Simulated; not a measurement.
# Tb chain started as a zigzag: period, moment and channels by functional

Wanted: the relaxed geometry and the open channels of the Tb chain started as a zigzag, by several methods.

Main program and level: unnamed code; DFT PBE, plane waves, PAW; relaxation of a chain's period, in the first sound run; inputs show where later runs differ.

Report form: the programs' logs are mostly left out.

In doubt: a part-filled 4f shell, where there is one, can sit in one of many states, so energies may not be the lowest and differences between runs may mislead; derivatives with an open 4f shell can jump between states (steps 2, 4, 6), which bears on forces and vibrations.

## (1) Set-up

The cell holds 2 atoms: 2 Tb. Cell: a = 9.000 Å, b = 7.500 Å, c = 6.509 Å, α = 90.0°, β = 90.0°, γ = 90.0°. Vacuum lies along a and b. The structure's axis is c.

## (2) The relaxed wire, level PBE, cutoff 420 eV

Band widths follow the bond lengths, so the chain is relaxed first. The atoms and the third cell vector are free; the box across stays fixed as vacuum. Moments are seeded so that a magnetic state can form if it lies lower. A Fermi-Dirac smearing is set since the result may be a metal. The pressure printed is a third of the stress's trace over the whole box, vacuum included; only the stress along the axis is relaxed.

input.yaml reads:

```yaml
crystal:
  lattice:
    - [9.0, 0.0, 0.0]
    - [0.0, 7.5, 0.0]
    - [0.0, 0.0, 6.5090896546]
  atoms:
    - { symbol: Tb, position: [0.403862657, 0.5, 0.0], spin: 6.0 }
    - { symbol: Tb, position: [0.596137343, 0.5, 0.5], spin: 6.0 }
magnetization:
  spin_polarized: true
kpoints:
  mp_grid: { grid: [1, 1, 13] }
scf:
  occupations: { method: fermi_dirac, width: 0.05 }
hamiltonian:
  xc: pbe
relax:
  cell: { fix: [a, b, alpha, beta, gamma] }
  max_steps: 60
```

Command:

```
$ dft run input.yaml --threads 4 --pin off --max-ram 8192MiB --backend cpu --events-out ev --progress --plain --runs-dir out
```

Run time: 3.2 min. Hardware: 4 threads of AMD EPYC 7R43, shared host; peak memory 0.88 GiB.

Relaxation path:

```csv
step,energy less that of the first step (eV),largest force component (eV/Å),pressure (GPa),volume (Å³)
1,0.0000,0.0243,-0.31,439.36
2,-0.0060,0.0177,-0.31,435.67
3,-0.0316,0.0474,-0.27,413.70
4,-0.0781,0.1367,-0.28,392.28
5,-0.1740,0.0538,-0.38,370.73
6,-0.2807,0.0785,-0.48,348.76
7,-0.4168,0.1549,-0.57,327.36
8,-0.6080,0.2757,-0.74,305.96
9,-0.8829,0.1030,-0.62,284.57
10,-1.0763,0.1019,-0.41,263.18
11,-1.1424,0.3622,0.20,241.76
12,-1.1617,0.1766,0.08,242.11
13,-1.1690,0.0135,0.02,239.35
14,-1.1689,0.0047,-0.01,240.45
15*,-1.2671,0.0665,-0.01,240.45
16,-1.2704,0.0212,0.01,236.91
17,-1.2705,0.0001,0.02,237.22
18*,-1.2702,0.0000,0.02,237.22
```

Relaxation steps marked * repeat the geometry before them on a plane-wave basis chosen anew for their cell, so energy and pressure can jump there.

The run keeps the 8 symmetry operations that it works with, so distortions that break them were not tested.

```csv
cell as run,before,after,change
c (Å),6.509,3.514,-46.0 %
```

The atoms that moved most (Å, along periodic axes as changes of fractional coordinates times the final cell, across vacuum about the mean position):

```csv
atom,dx,dy,dz,length
Tb1,-0.514,0.000,0.000,0.514
Tb2,0.514,0.000,0.000,0.514
```

Final coordinates:

```
Tb
1.0
     9.00000    0.00000    0.00000
     0.00000    7.50000    0.00000
     0.00000    0.00000    3.51434
Tb
2
Direct
  0.34678 0.50000 0.00000
  0.65322 0.50000 0.50000
```

Numbers from this step:

* energy at zero smearing: -19883.8210 eV
* total moment: 13.18 μB
* absolute moment: 13.29 μB
* cell length along the wire: 3.514 Å

Site moment by atom:

```csv
atom,site moment (μB)
Tb1,6.06
Tb2,6.06
```

The cell's length comes to 3.514 Å with an absolute moment of 13.29 μB a cell. That is -46 % against the start, more than a small adjustment.

The cell shrank by 46.0 % in its periodic edges. From the first step to the last the energy fell by 1.270 eV, across changes of basis, and the largest move was 0.51 Å (Tb1 and 1 other atom alike).

## (3) The wire at its relaxed period, level PBE, k-mesh 1×1×23

This step: DFT PBE, plane waves, PAW; channels and complex bands of a perfect chain.

At the relaxed period the Bloch states of the perfect chain are found at each energy: those that move forward count the open channels, and those that decay describe how a disturbance dies away inside the wire itself. An energy step of 0.035 eV is under the 0.039 eV that the program asks for its thermal average at 300 K.

input.yaml reads:

```yaml
crystal:
  lattice:
    - [9.0, 0.0, 0.0]
    - [0.0, 7.5, 0.0]
    - [0.0, 0.0, 3.5143409198]
  atoms:
    - { symbol: Tb, position: [0.346777053, 0.5, 0.0], spin: 6.06 }
    - { symbol: Tb, position: [0.653222947, 0.5, 0.5], spin: 6.06 }
magnetization:
  spin_polarized: true
kpoints:
  mp_grid: { grid: [1, 1, 23] }
  band_path: { path: ["Γ", Z], npoints: 60 }
scf:
  occupations: { method: fermi_dirac, width: 0.05 }
hamiltonian:
  xc: pbe
output:
  transmission:
    e_range: [-2, 2]
    de: 0.035
    kmesh: [1, 1]
    reduced_basis: true
    leads: [[0, 0]]
  dos: { projected: true, e_range: [-6, 4] }
  write_potential: true
  write_density: true
  volumetric_format: npy
  elf: true
```

Wall time 3.6 min (4 threads); peak memory 1.2 GiB; 12 min of CPU time.

This step gave:

```
energy at zero smearing                                   : -19883.8181 eV
total moment                                              : 13.34 μB
absolute moment                                           : 13.41 μB
channels at the energy nearest the Fermi level, spin up   : 4
channels at the energy nearest the Fermi level, spin down : 4
conductance of the lead as this run defines it            : 3.948 G₀
band gap                                                  : 0 eV
```

Table of open channels of the lead by energy, zero at the Fermi level:

```csv
energy (eV),spin up,spin down
-2.000,1,1
-1.895,2,1
-1.790,2,1
-1.685,2,1
-1.615,2,1
-1.510,2,1
-1.405,2,1
-1.300,2,1
-1.195,2,1
-1.090,2,2
-0.985,2,2
-0.915,2,2
-0.810,2,2
-0.705,2,2
-0.600,2,2
-0.495,5,2
-0.390,1,2
-0.285,1,2
-0.215,3,3
-0.110,3,4
-0.005,4,4
0.100,6,2
0.205,7,2
0.310,7,3
0.415,4,3
0.485,4,0
0.590,4,3
0.695,4,2
0.800,4,5
0.905,4,3
1.010,5,7
1.115,3,8
1.185,3,4
1.290,3,4
1.395,4,4
1.500,6,5
1.605,8,5
1.710,5,5
1.815,2,3
1.885,3,3
```

Spin up; the slowest values at each energy, most degenerate partners merged, listed up to 1.5 1/Å. Table of Im kz of the slowest decaying states by energy, zero at the Fermi level:

```csv
energy (eV),decay 1 (Å⁻¹),decay 2 (Å⁻¹),decay 3 (Å⁻¹),decay 4 (Å⁻¹)
-2.000,0.103,0.510,0.577,0.611
-1.790,0.473,0.546,0.581,0.700
-1.615,0.436,0.516,0.554,0.662
-1.405,0.383,0.474,0.520,0.611
-1.195,0.315,0.424,0.482,0.550
-0.985,0.243,0.361,0.441,0.474
-0.810,0.231,0.289,0.390,0.402
-0.600,0.122,0.193,0.220,0.349
-0.390,0.0135,0.198,0.199,0.281
-0.215,0.168,0.201,0.290,0.319
-0.005,0.102,0.212,0.329,0.465
0.205,0.340,0.385,0.717,0.814
0.415,0.0785,0.202,0.334,0.661
0.590,0.145,0.231,0.318,0.605
0.800,0.169,0.225,0.276,0.508
1.010,0.169,0.196,0.376,0.668
1.185,0.0584,0.150,0.153,0.431
1.395,0.0638,0.0995,0.110,0.450
1.605,0.251,0.453,0.491,0.513
1.815,0.0044,0.0606,0.137,0.287
```

Spin down; the slowest values at each energy, most degenerate partners merged, listed up to 1.5 1/Å. Im kz of the slowest decaying states against energy, zero at the Fermi level:

```csv
energy (eV),decay 1 (Å⁻¹),decay 2 (Å⁻¹),decay 3 (Å⁻¹),decay 4 (Å⁻¹)
-2.000,0.315,0.721,0.733,0.814
-1.790,0.275,0.689,0.706,0.793
-1.615,0.234,0.662,0.682,0.774
-1.405,0.172,0.628,0.652,0.750
-1.195,0.0550,0.594,0.619,0.727
-0.985,0.557,0.584,0.703,0.713
-0.810,0.526,0.552,0.676,0.684
-0.600,0.485,0.509,0.629,0.666
-0.390,0.439,0.454,0.577,0.667
-0.215,0.392,0.529,0.552,0.670
-0.005,0.228,0.410,0.468,0.615
0.205,0.105,0.302,0.373,0.387
0.415,0.0833,0.103,0.203,0.282
0.590,0.105,0.142,0.185,0.259
0.800,0.0776,0.177,0.220,0.332
1.010,0.0275,0.124,0.415,0.654
1.185,0.0369,0.111,0.141,0.591
1.395,0.120,0.17,0.206,0.465
1.605,0.146,0.211,0.397,0.613
1.815,0.0181,0.153,0.187,0.441
```

The electronic bands at the labelled points (eV, zero at the Fermi level):

```csv
point,up 25,up 26,up 27,up 28,down 11,down 12,down 13,down 14
Γ,-0.55,-0.05,0.15,0.36,-0.22,-0.16,-0.06,-0.04
halfway,-0.47,-0.26,0.30,0.44,-0.14,-0.04,0.01,0.05
Z,-0.51,-0.51,0.64,0.64,0.01,0.01,0.23,0.23
```

Spin density in the ca plane at fractional y = 0.500, with atoms of Tb within 0.2 Å of it.

Ten even steps from '0' (0 e/Å³) to '9' (15 e/Å³), each cell a mean:
```
00000000000000
00000000000000
00000000000000
00000000000000
00000000000000
00000000000000
00000011000000
00000157410000
00000258510000
00000011100000
00000000000000
00000000000000
00000000000000
00000000000000
43000000000013
96100000000027
32000000000002
00000000000000
00000000000000
00000000000000
00000000000000
00000000000000
00000000000000
00000000000000
```
Columns run along c (3.5 Å), rows up along a (9.0 Å). Atoms in or near the plane, at fractional coordinates: Tb at (0.00, 0.35), Tb at (0.50, 0.65).

ELF in the ca plane at fractional y = 0.500, with atoms of Tb within 0.2 Å of it. It is the smooth field of the valence electrons, not physical close to the nuclei.

Ten even steps from '0' (0.02) to '9' (0.75), each cell a mean:
```
00000000000000
11111111111111
55432111122345
76421111111357
76311122211246
64223567642224
42247999997323
21259952698422
32259942598422
53247999996323
54222467642234
32211222221122
43212344321124
98742245422579
68984234225997
04984122125983
79984223225998
98742235322578
43211357521123
11112478642111
11123566643211
11222333332221
00000000000000
00000000000000
```
Columns run along c (3.5 Å), rows up along a (9.0 Å). Atoms in or near the plane, at fractional coordinates: Tb at (0.00, 0.35), Tb at (0.50, 0.65).

Valence density in the ca plane at fractional y = 0.500, with atoms of Tb within 0.2 Å of it. It is the smooth field of the valence electrons, not physical close to the nuclei.

Ten steps, logarithmic in the rise over the least value, from '0' (0 e/Å³) to '9' (22 e/Å³), each cell a mean:
```
00000000000000
00000000000000
00000000000000
00000000000000
00000011100000
00011233321100
00123567653110
01135789874210
01135799874211
01124567653211
11112334321111
11111111111111
22111111111122
55421110111345
88642110112568
99752110113579
87642100012467
54321000001234
21100000000112
00000000000000
00000000000000
00000000000000
00000000000000
00000000000000
```
Columns run along c (3.5 Å), rows up along a (9.0 Å). Atoms in or near the plane, at fractional coordinates: Tb at (0.00, 0.35), Tb at (0.50, 0.65).

By hand: the program gives 4.5315 × 10^14 S/m² over the cell's cross-section of 67.50 Å² = 6.750 × 10^-19 m², so one cell conducts 3.059 × 10^-4 S. Divided by G0 = 2e²/h = 7.748 × 10^-5 S this is 3.95 G0, a resistance of 3.27 kΩ.

At the computed energy nearest the Fermi level there are 4 spin-up and 4 spin-down channels, and the thermal average gives 3.95 G₀.

## (4) Relaxing the period

This step: DFT LDA, plane waves, PAW; relaxation of a chain's period.

The relaxation is repeated under another functional. LDA has no gradient terms and tends to overbind, so it marks the short end of the likely bond lengths.

input.yaml, the sections that differ from step 3:

```yaml
crystal:
  lattice:
    - [9.0, 0.0, 0.0]
    - [0.0, 7.5, 0.0]
    - [0.0, 0.0, 6.5090896546]
  atoms:
    - { symbol: Tb, position: [0.403862657, 0.5, 0.0], spin: 6.0 }
    - { symbol: Tb, position: [0.596137343, 0.5, 0.5], spin: 6.0 }
kpoints:
  mp_grid: { grid: [1, 1, 13] }
hamiltonian:
  xc: lda
relax:
  cell: { fix: [a, b, alpha, beta, gamma] }
  max_steps: 60
# magnetization, scf: as in step 3
# output: removed
```

Run time: 3.8 min. Hardware: 4 threads; peak memory 0.78 GiB; 13 min of CPU time.

Step by step (22 of 29):

```csv
step,energy less that of the first step (eV),largest force component (eV/Å),pressure (GPa),volume (Å³)
1,0.0000,0.1112,-0.47,439.36
2,-0.0227,0.1251,-0.47,433.19
4,-0.1468,0.2266,-0.49,406.15
5,-0.2952,0.0711,-0.39,384.72
6,-0.3407,0.1189,-0.20,363.17
8,-0.3088,0.2576,-0.42,364.57
9,-0.3835,0.0436,-0.33,354.93
10,-0.4036,0.0754,-0.38,343.95
12,-0.7080,0.0340,-0.99,306.59
13,-0.9708,0.5058,-1.10,284.62
14,-1.2974,0.1171,-0.84,263.71
16,-1.4060,0.1516,-0.19,235.32
17,-1.4173,0.2985,-0.18,232.44
18,-1.5004,0.7172,0.06,219.63
20,-1.6037,0.1424,0.64,179.36
21,-1.8257,0.3822,0.39,195.90
22,-1.8819,0.0681,0.02,202.22
24,-1.8876,0.0530,-0.12,208.97
25,-1.8889,0.0350,-0.12,206.23
26,-1.8892,0.0034,-0.14,207.70
28,-1.8865,0.0007,-0.14,206.85
29*,-1.8864,0.0007,-0.14,206.85
```

Relaxation steps marked * repeat the geometry before them on a plane-wave basis chosen anew for their cell, so energy and pressure can jump there. Other such steps can lie between the rows shown. Relaxation steps 8, 20 were tried and not accepted.

Forces are held to the 8 operations that the run works with; a distortion that breaks them can't arise in this run.

```csv
cell as run,before,after,change
c (Å),6.509,3.064,-52.9 %
```

The atoms that moved most (Å, along periodic axes as changes of fractional coordinates times the final cell, across vacuum about the mean position):

```csv
atom,dx,dy,dz,length
Tb1,-0.409,0.000,0.000,0.409
Tb2,0.409,0.000,0.000,0.409
```

The relaxed structure:

```
Tb
1.0
     9.00000    0.00000    0.00000
     0.00000    7.50000    0.00000
     0.00000    0.00000    3.06448
Tb
2
Direct
  0.35842 0.50000 0.00000
  0.64158 0.50000 0.50000
```

The cell's length comes to 3.064 Å, -12.8 % against the first run, with an absolute moment of 13.13 μB a cell. That is -53 % against the start, more than a small adjustment.

## (5) The perfect wire, level LDA, k-mesh 1×1×27

This step: DFT LDA, plane waves, PAW; channels and complex bands of a perfect chain.

The channels are counted again under LDA, at the period that it gave.

input.yaml reads:

```yaml
crystal:
  lattice:
    - [9.0, 0.0, 0.0]
    - [0.0, 7.5, 0.0]
    - [0.0, 0.0, 3.0644841648]
  atoms:
    - { symbol: Tb, position: [0.358415145, 0.5, 0.0], spin: 6.04 }
    - { symbol: Tb, position: [0.641584855, 0.5, 0.5], spin: 6.04 }
magnetization:
  spin_polarized: true
kpoints:
  mp_grid: { grid: [1, 1, 27] }
  band_path: { path: ["Γ", Z], npoints: 60 }
scf:
  occupations: { method: fermi_dirac, width: 0.05 }
hamiltonian:
  xc: lda
output:
  transmission:
    e_range: [-2, 2]
    de: 0.035
    kmesh: [1, 1]
    reduced_basis: true
    leads: [[0, 0]]
  dos: { projected: true, e_range: [-6, 4] }
```

It took 3.4 min on 4 threads; peak memory 1 GiB.

At the computed energy nearest the Fermi level there are 2 spin-up and 3 spin-down channels, and the thermal average gives 3.03 G₀.

## (6) Relaxation of atoms and period

This step: DFT RPBE, plane waves, PAW; relaxation of a chain's period.

The relaxation is repeated under another functional. RPBE strengthens the exchange enhancement and tends to longer, weaker bonds than PBE.

input.yaml, the sections that differ from step 5:

```yaml
crystal:
  lattice:
    - [9.0, 0.0, 0.0]
    - [0.0, 7.5, 0.0]
    - [0.0, 0.0, 6.5090896546]
  atoms:
    - { symbol: Tb, position: [0.403862657, 0.5, 0.0], spin: 6.0 }
    - { symbol: Tb, position: [0.596137343, 0.5, 0.5], spin: 6.0 }
kpoints:
  mp_grid: { grid: [1, 1, 13] }
hamiltonian:
  xc: rpbe
relax:
  cell: { fix: [a, b, alpha, beta, gamma] }
  max_steps: 60
# magnetization, scf: as in step 5
# output: removed
```

Wall time 4.7 min (4 threads); peak memory 0.97 GiB.

Step by step:

```csv
step,energy less that of the first step (eV),largest force component (eV/Å),pressure (GPa),volume (Å³)
1,0.0000,0.0748,-0.24,439.36
2,-0.0049,0.0644,-0.24,436.99
3,-0.0357,0.0197,-0.30,420.07
4,-0.0696,0.1373,-0.39,399.42
5,-0.1206,0.1863,-0.43,378.06
6,-0.1970,0.1774,-0.44,356.73
7,-0.3133,0.0351,-0.36,335.03
8,-0.4807,0.1531,-0.62,314.00
9,-0.7145,0.1723,-0.63,292.57
10,-0.9057,0.1139,-0.39,271.18
11,-0.9924,0.1260,0.13,249.76
12,-0.9630,0.0383,-0.24,239.60
13,-0.9768,0.1548,-0.05,246.69
14,-0.9893,0.0605,-0.03,251.74
15,-0.9957,0.0281,0.06,250.10
16,-0.9959,0.0009,0.05,249.68
17*,-0.9923,0.0001,0.03,249.68
```

Relaxation steps marked * repeat the geometry before them on a plane-wave basis chosen anew for their cell, so energy and pressure can jump there. Relaxation steps 12, 13, 14 were tried and not accepted.

The run keeps the 8 symmetry operations that it works with, so distortions that break them were not tested.

```csv
cell as run,before,after,change
c (Å),6.509,3.699,-43.2 %
```

The atoms that moved most (Å, along periodic axes as changes of fractional coordinates times the final cell, across vacuum about the mean position):

```csv
atom,dx,dy,dz,length
Tb1,-0.522,0.000,0.000,0.522
Tb2,0.522,0.000,0.000,0.522
```

Final coordinates:

```xyz
2
Lattice="9.0000 0.0000 0.0000 0.0000 7.5000 0.0000 0.0000 0.0000 3.6990" Properties=species:S:1:pos:R:3
Tb    3.1130    3.7500    0.0000
Tb    5.8870    3.7500    1.8495
```

The cell's length comes to 3.699 Å, +5.3 % against the first run, with an absolute moment of 13.61 μB a cell. That is -43 % against the start, more than a small adjustment.

The cell shrank by 43.2 % in its periodic edges. First to last step the energy falls by 0.992 eV, across changes of basis; the largest move, 0.52 Å, is that of Tb1 and 1 other atom alike.

## (7) The wire at its relaxed period, level RPBE, k-mesh 1×1×22

This step: DFT RPBE, plane waves, PAW; channels and complex bands of a perfect chain.

The channels are counted again under RPBE, at the period that it gave.

input.yaml reads:

```yaml
crystal:
  lattice:
    - [9.0, 0.0, 0.0]
    - [0.0, 7.5, 0.0]
    - [0.0, 0.0, 3.6989688871]
  atoms:
    - { symbol: Tb, position: [0.345888269, 0.5, 0.0], spin: 6.13 }
    - { symbol: Tb, position: [0.654111731, 0.5, 0.5], spin: 6.13 }
magnetization:
  spin_polarized: true
kpoints:
  mp_grid: { grid: [1, 1, 22] }
  band_path: { path: ["Γ", Z], npoints: 60 }
scf:
  occupations: { method: fermi_dirac, width: 0.05 }
hamiltonian:
  xc: rpbe
output:
  transmission:
    e_range: [-2, 2]
    de: 0.035
    kmesh: [1, 1]
    reduced_basis: true
    leads: [[0, 0]]
  dos: { projected: true, e_range: [-6, 4] }
```

Run time: 9.1 min. Hardware: 4 threads; peak memory 1.2 GiB; 30 min of CPU time.

Open channels of the lead against energy, zero at the Fermi level:

```csv
energy (eV),spin up,spin down
-2.000,1,1
-1.895,1,1
-1.790,2,1
-1.685,2,1
-1.615,2,1
-1.510,2,1
-1.405,2,1
-1.300,2,1
-1.195,2,1
-1.090,2,2
-0.985,2,2
-0.915,2,2
-0.810,2,2
-0.705,2,2
-0.600,2,2
-0.495,3,2
-0.390,1,2
-0.285,3,3
-0.215,3,3
-0.110,3,2
-0.005,3,3
0.100,4,2
0.205,7,2
0.310,7,2
0.415,5,3
0.485,4,0
0.590,4,3
0.695,4,3
0.800,2,2
0.905,2,4
1.010,3,5
1.115,3,7
1.185,3,6
1.290,3,4
1.395,4,4
1.500,5,3
1.605,3,3
1.710,2,3
1.815,2,3
1.885,3,3
```

At the computed energy nearest the Fermi level there are 3 spin-up and 3 spin-down channels, and the thermal average gives 3.15 G₀. The absolute moment is 13.46 μB here against 13.61 μB at the end of the relaxation, so the two runs did not end in the same magnetic state.

## (8) The series together

Times are for 4 threads of AMD EPYC 7R43, shared host. The runs compared:

```csv
no.,level,conductance of the lead as this run defines it (G₀),absolute moment (μB),time,memory (GiB)
1,PBE,3.948,13.41,3.6 min,1.2
2,LDA,3.033,13.24,3.4 min,1.0
3,RPBE,3.147,13.46,9.1 min,1.2
```

[end of part 1 of 2]

[Logs are printed without paths, hosts, clocks, repeated set-up lines and the standing remarks that a program may print on its own settings, such as how far it seeks lower states.]

[Hosts, paths, dates, database ids (printed as entryN), source tags and the programs' standing remarks are cut or masked in the printed files.]
